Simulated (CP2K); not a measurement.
# Near-edge X-ray absorption of 2-mercaptothiophene by TDDFT, part 2 of 3

Where do the core excitations of 2-mercaptothiophene lie (S L₂,₃ edge), and which settings decide that?

CP2K 2026.2; core excitations of 2-mercaptothiophene by linear-response TDDFT with core-valence separation.

So far. Step 2 (Geometry): The optimisation converged. Bond lengths (Å): S1–C2 1.759, C2–C3 1.381, C2–S6 1.731, C3–C4 1.424, C4–C5 1.374, C5–S6 1.724, S–H 1.350, C–H 1.085 to 1.088.

**4. GW2X correction, S L₂,₃ edge**

Level of this step: core excitations by linear-response TDDFT with core-valence separation, all-electron GAPW, PBEh(45%), GW2X correction of the core level, spin-orbit coupling (CP2K).

Changed: GW2X switched on. The orbitals of the earlier run with this functional and basis are copied in, so most of the SCF is skipped.

Input file run.inp:

```
&GLOBAL
  PROJECT mol
  RUN_TYPE ENERGY
  PRINT_LEVEL LOW
  PREFERRED_DIAG_LIBRARY SCALAPACK
&END GLOBAL
&FORCE_EVAL
  &DFT
    BASIS_SET_FILE_NAME EMSL_BASIS_SETS
    POTENTIAL_FILE_NAME POTENTIAL
    AUTO_BASIS RI_XAS MEDIUM
    CHARGE 0
    &MGRID
      CUTOFF 300
      REL_CUTOFF 50
      NGRIDS 5
    &END MGRID
    &QS
      METHOD GAPW
    &END QS
    &POISSON
      PERIODIC NONE
      PSOLVER WAVELET
    &END POISSON
    &SCF
      SCF_GUESS RESTART
      EPS_SCF 1.0E-07
      MAX_SCF 60
    &END SCF
    &RELATIVISTIC
      METHOD ZORA
      ZORA_TYPE MP
      TRANSFORMATION ATOM
    &END RELATIVISTIC
    &XC
      &XC_FUNCTIONAL
        &HYB_GGA_XC_PBEH
          _BETA 0.45
        &END HYB_GGA_XC_PBEH
      &END XC_FUNCTIONAL
      &HF
        FRACTION 0.45
        &MEMORY
          MAX_MEMORY 4800
        &END MEMORY
      &END HF
    &END XC
    &XAS_TDP
      &DONOR_STATES
        DEFINE_EXCITED BY_INDEX
        ATOM_LIST 1 6
        STATE_TYPES 2p 2p
        N_SEARCH 14
        LOCALIZE
      &END DONOR_STATES
      TAMM_DANCOFF T
      N_EXCITED 16
      EXCITATIONS RCS_SINGLET
      EXCITATIONS RCS_TRIPLET
      SOC
      GRID S 150 200
      &KERNEL
        RI_REGION 3
        &XC_FUNCTIONAL
          &HYB_GGA_XC_PBEH
            _BETA 0.45
          &END HYB_GGA_XC_PBEH
        &END XC_FUNCTIONAL
        &EXACT_EXCHANGE
          FRACTION 0.45
        &END EXACT_EXCHANGE
      &END KERNEL
      &GW2X
      &END GW2X
    &END XAS_TDP
    &LOCALIZE
    &END LOCALIZE
  &END DFT
  &SUBSYS
    &CELL
      ABC 14 14 14
      PERIODIC NONE
    &END CELL
    &TOPOLOGY
      &CENTER_COORDINATES
      &END CENTER_COORDINATES
    &END TOPOLOGY
    &COORD
      S     2.705671   -0.095886   -0.129482
      C     0.954988    0.042393   -0.037434
      C     0.059721   -1.007913   -0.099618
      C    -1.294388   -0.577507    0.001554
      C    -1.418034    0.784423    0.138109
      S     0.126711    1.550945    0.144890
      H     2.968855    1.223243   -0.012043
      H     0.362881   -2.046238   -0.214559
      H    -2.146511   -1.253295   -0.027315
      H    -2.319894    1.379834    0.235899
    &END COORD
    &KIND S
      BASIS_SET aug-cc-pVDZ
      POTENTIAL ALL
    &END KIND
    &KIND C
      BASIS_SET aug-cc-pVDZ
      POTENTIAL ALL
    &END KIND
    &KIND H
      BASIS_SET aug-cc-pVDZ
      POTENTIAL ALL
    &END KIND
  &END SUBSYS
&END FORCE_EVAL
```

Started as:

```bash
OMP_NUM_THREADS=2 cp2k.psmp -i run.inp -o run.out
```

Numbers of over 12 decimals in the logs are rounded to 6 here.

What it wrote:

```text
 [... SCF ...]
 Total energy:                                              -953.977324
 [...]
  # Start of calculations for donor state of type 2p for atom   1 of kind S
    The following localized MO(s) have been associated with the donor state(s)
    based on the overlap with the components of a minimal STO basis:
                                             Spin   MO index     overlap(sum)
                                                1         12          1.47143
                                                1         13          1.38548
                                                1         14          1.13249
    The next best overlap for spin 1 is 0.00736 for MO with index    8
    Mulliken population analysis retricted to the associated MO(s) yields:
                                                  Spin  MO index     charge
                                                     1        12      1.001
[...]
- GW2X correction for donor MO with spin  1 and MO index   12:
                             iteration                convergence (eV)
                                     1                        8.852082
                                     2                        0.968051
                                     3                        0.005307
      Final GW2X shift for this donor MO (eV):   3.383559
    - GW2X correction for donor MO with spin  1 and MO index   13:
                             iteration                convergence (eV)
                                     1                        8.870750
[...]
Final GW2X shift for this donor MO (eV):   3.418059
    - GW2X correction for donor MO with spin  1 and MO index   14:
                             iteration                convergence (eV)
[...]
Final GW2X shift for this donor MO (eV):   3.451043
    Calculations done:
    First singlet XAS excitation energy (eV):                167.375739
    First triplet XAS excitation energy (eV):                167.134339
    First SOC XAS excitation energy (eV):                    166.793195
    Ionization potentials for XPS (GW2X + SOC):              172.533788
                                                             171.474637
                                                             171.368262
  # Start of calculations for donor state of type 2p for atom   6 of kind S
    The following localized MO(s) have been associated with the donor state(s)
    based on the overlap with the components of a minimal STO basis:
                                             Spin   MO index     overlap(sum)
[...]
The next best overlap for spin 1 is 0.01050 for MO with index    7
    Mulliken population analysis retricted to the associated MO(s) yields:
                                                  Spin  MO index     charge
[...]
1        10      1.002
                                                     1        11      1.000
    - GW2X correction for donor MO with spin  1 and MO index    9:
                             iteration                convergence (eV)
[...]
Final GW2X shift for this donor MO (eV):   2.827364
    - GW2X correction for donor MO with spin  1 and MO index   10:
                             iteration                convergence (eV)
[...]
Final GW2X shift for this donor MO (eV):   2.890204
    - GW2X correction for donor MO with spin  1 and MO index   11:
                             iteration                convergence (eV)
[...]
2                        1.194428
                                     3                        0.008718
      Final GW2X shift for this donor MO (eV):   2.892680
    Calculations done:
    First singlet XAS excitation energy (eV):                167.521217
    First triplet XAS excitation energy (eV):                167.201532
    First SOC XAS excitation energy (eV):                    166.882770
    Ionization potentials for XPS (GW2X + SOC):              172.355601
                                                             171.308446
                                                             171.215175
  !===========================================================================!
  !     End of TDDFPT driven X-rays absorption spectroscopy calculations      !
  !===========================================================================!
 ENERGY| Total FORCE_EVAL ( QS ) energy [hartree]           -951.987510
```

The job ended after 38 s (2 threads of Arm Neoverse V2, shared host; peak memory 2.2 GiB; 62 s of CPU time).

The closing ENERGY line (-951.988 Ha) differs from the SCF total energy (-953.977 Ha); it is printed after the GW2X step and isn't used here.

The lowest line over the strength cut lies at 166.98 eV, against 163.56 eV (PBEh(45%), aug-cc-pVDZ).

Core ionisation energies at this level: S1 171.37/171.47/172.53 and S6 171.22/171.31/172.36 eV; the 2p½ level lies 1.11 eV above the 2p3/2 pair.

**5. Another functional, S L₂,₃ edge**

Changed: functional from PBEh(45%) to PBE.

Input file run.inp:

```
&GLOBAL
  PROJECT mol
  RUN_TYPE ENERGY
  PRINT_LEVEL LOW
  PREFERRED_DIAG_LIBRARY SCALAPACK
&END GLOBAL
&FORCE_EVAL
  &DFT
    BASIS_SET_FILE_NAME EMSL_BASIS_SETS
    POTENTIAL_FILE_NAME POTENTIAL
    AUTO_BASIS RI_XAS MEDIUM
    CHARGE 0
    &MGRID
      CUTOFF 300
      REL_CUTOFF 50
      NGRIDS 5
    &END MGRID
    &QS
      METHOD GAPW
    &END QS
    &POISSON
      PERIODIC NONE
      PSOLVER WAVELET
    &END POISSON
    &SCF
      SCF_GUESS ATOMIC
      EPS_SCF 1.0E-07
      MAX_SCF 60
    &END SCF
    &RELATIVISTIC
      METHOD ZORA
      ZORA_TYPE MP
      TRANSFORMATION ATOM
    &END RELATIVISTIC
    &XC
      &XC_FUNCTIONAL
        &PBE
        &END PBE
      &END XC_FUNCTIONAL
    &END XC
    &XAS_TDP
      &DONOR_STATES
        DEFINE_EXCITED BY_INDEX
        ATOM_LIST 1 6
        STATE_TYPES 2p 2p
        N_SEARCH 14
        LOCALIZE
      &END DONOR_STATES
      TAMM_DANCOFF T
      N_EXCITED 16
      EXCITATIONS RCS_SINGLET
      EXCITATIONS RCS_TRIPLET
      SOC
      GRID S 150 200
      &KERNEL
        RI_REGION 3
        &XC_FUNCTIONAL
          &PBE
          &END PBE
        &END XC_FUNCTIONAL
      &END KERNEL
    &END XAS_TDP
    &LOCALIZE
    &END LOCALIZE
  &END DFT
  &SUBSYS
    &CELL
      ABC 14 14 14
      PERIODIC NONE
    &END CELL
    &TOPOLOGY
      &CENTER_COORDINATES
      &END CENTER_COORDINATES
    &END TOPOLOGY
    &COORD
      S     2.705671   -0.095886   -0.129482
      C     0.954988    0.042393   -0.037434
      C     0.059721   -1.007913   -0.099618
      C    -1.294388   -0.577507    0.001554
      C    -1.418034    0.784423    0.138109
      S     0.126711    1.550945    0.144890
      H     2.968855    1.223243   -0.012043
      H     0.362881   -2.046238   -0.214559
      H    -2.146511   -1.253295   -0.027315
      H    -2.319894    1.379834    0.235899
    &END COORD
    &KIND S
      BASIS_SET aug-cc-pVDZ
      POTENTIAL ALL
    &END KIND
    &KIND C
      BASIS_SET aug-cc-pVDZ
      POTENTIAL ALL
    &END KIND
    &KIND H
      BASIS_SET aug-cc-pVDZ
      POTENTIAL ALL
    &END KIND
  &END SUBSYS
&END FORCE_EVAL
```

What it wrote:

```text
 [... SCF ...]
 Total energy:                                              -953.834254
 [...]
  # Start of calculations for donor state of type 2p for atom   1 of kind S
    The following localized MO(s) have been associated with the donor state(s)
    based on the overlap with the components of a minimal STO basis:
                                             Spin   MO index     overlap(sum)
                                                1         12          1.46841
[...]
1        11      1.000
    Calculations done:
    First singlet XAS excitation energy (eV):                155.283306
    First triplet XAS excitation energy (eV):                155.076529
    First SOC XAS excitation energy (eV):                    154.753398
  !===========================================================================!
  !     End of TDDFPT driven X-rays absorption spectroscopy calculations      !
  !===========================================================================!
 ENERGY| Total FORCE_EVAL ( QS ) energy [hartree]           -953.834254
```

It took 71 s on 2 threads; peak memory 1.5 GiB; 1.8 min of CPU time.

The lowest line over the strength cut lies at 154.60 eV, against 163.56 eV (PBEh(45%), aug-cc-pVDZ).

**6. Another basis, S L₂,₃ edge**

Changed: basis from aug-cc-pVDZ to pc-2.

Input file run.inp:

```
&GLOBAL
  PROJECT mol
  RUN_TYPE ENERGY
  PRINT_LEVEL LOW
  PREFERRED_DIAG_LIBRARY SCALAPACK
&END GLOBAL
&FORCE_EVAL
  &DFT
    BASIS_SET_FILE_NAME EMSL_BASIS_SETS
    POTENTIAL_FILE_NAME POTENTIAL
    AUTO_BASIS RI_XAS MEDIUM
    CHARGE 0
    &MGRID
      CUTOFF 300
      REL_CUTOFF 50
      NGRIDS 5
    &END MGRID
    &QS
      METHOD GAPW
    &END QS
    &POISSON
      PERIODIC NONE
      PSOLVER WAVELET
    &END POISSON
    &SCF
      SCF_GUESS ATOMIC
      EPS_SCF 1.0E-07
      MAX_SCF 60
    &END SCF
    &RELATIVISTIC
      METHOD ZORA
      ZORA_TYPE MP
      TRANSFORMATION ATOM
    &END RELATIVISTIC
    &XC
      &XC_FUNCTIONAL
        &HYB_GGA_XC_PBEH
          _BETA 0.45
        &END HYB_GGA_XC_PBEH
      &END XC_FUNCTIONAL
      &HF
        FRACTION 0.45
        &MEMORY
          MAX_MEMORY 4800
        &END MEMORY
      &END HF
    &END XC
    &XAS_TDP
      &DONOR_STATES
        DEFINE_EXCITED BY_INDEX
        ATOM_LIST 1 6
        STATE_TYPES 2p 2p
        N_SEARCH 14
        LOCALIZE
      &END DONOR_STATES
      TAMM_DANCOFF T
      N_EXCITED 16
      EXCITATIONS RCS_SINGLET
      EXCITATIONS RCS_TRIPLET
      SOC
      GRID S 150 200
      &KERNEL
        RI_REGION 3
        &XC_FUNCTIONAL
          &HYB_GGA_XC_PBEH
            _BETA 0.45
          &END HYB_GGA_XC_PBEH
        &END XC_FUNCTIONAL
        &EXACT_EXCHANGE
          FRACTION 0.45
        &END EXACT_EXCHANGE
      &END KERNEL
    &END XAS_TDP
    &LOCALIZE
    &END LOCALIZE
  &END DFT
  &SUBSYS
    &CELL
      ABC 14 14 14
      PERIODIC NONE
    &END CELL
    &TOPOLOGY
      &CENTER_COORDINATES
      &END CENTER_COORDINATES
    &END TOPOLOGY
    &COORD
      S     2.705671   -0.095886   -0.129482
      C     0.954988    0.042393   -0.037434
      C     0.059721   -1.007913   -0.099618
      C    -1.294388   -0.577507    0.001554
      C    -1.418034    0.784423    0.138109
      S     0.126711    1.550945    0.144890
      H     2.968855    1.223243   -0.012043
      H     0.362881   -2.046238   -0.214559
      H    -2.146511   -1.253295   -0.027315
      H    -2.319894    1.379834    0.235899
    &END COORD
    &KIND S
      BASIS_SET pc-2
      POTENTIAL ALL
    &END KIND
    &KIND C
      BASIS_SET pc-2
      POTENTIAL ALL
    &END KIND
    &KIND H
      BASIS_SET pc-2
      POTENTIAL ALL
    &END KIND
  &END SUBSYS
&END FORCE_EVAL
```

What it wrote:

```text
 [... SCF ...]
 Total energy:                                              -954.015632
 [...]
  # Start of calculations for donor state of type 2p for atom   1 of kind S
    The following localized MO(s) have been associated with the donor state(s)
    based on the overlap with the components of a minimal STO basis:
                                             Spin   MO index     overlap(sum)
                                                1         12          1.47243
[...]
1        11      1.000
    Calculations done:
    First singlet XAS excitation energy (eV):                163.817669
    First triplet XAS excitation energy (eV):                163.500859
    First SOC XAS excitation energy (eV):                    163.162178
  !===========================================================================!
  !     End of TDDFPT driven X-rays absorption spectroscopy calculations      !
  !===========================================================================!
 ENERGY| Total FORCE_EVAL ( QS ) energy [hartree]           -954.015632
```

It took 4.2 min on 2 threads; peak memory 3.1 GiB; 3.3 min of CPU time.

The lowest line over the strength cut lies at 162.80 eV, against 163.56 eV (PBEh(45%), aug-cc-pVDZ).

```tsv
atom	energy (eV)	states	strength, one atom
S1 (bonded to C and H)	162.80	1	0.0040
	163.05	1	0.0032
	163.90	1	0.0036
	164.11	1	0.0045
S6 (bonded to 2 C)	163.39	1	0.0048
	163.57	1	0.0023
	164.01	2	0.0010
	164.14	1	0.0015
```

(Continued in part 3 of 3.)

[Banner, clock and machine lines of the logs are left out without a mark of their own.]

[Logs are printed without paths, hosts, clocks, repeated set-up lines and the standing remarks that a program may print on its own settings, such as how far it seeks lower states.]

[Hosts, paths, dates, database ids (printed as entryN), source tags and the programs' standing remarks are cut or masked in the printed files.]
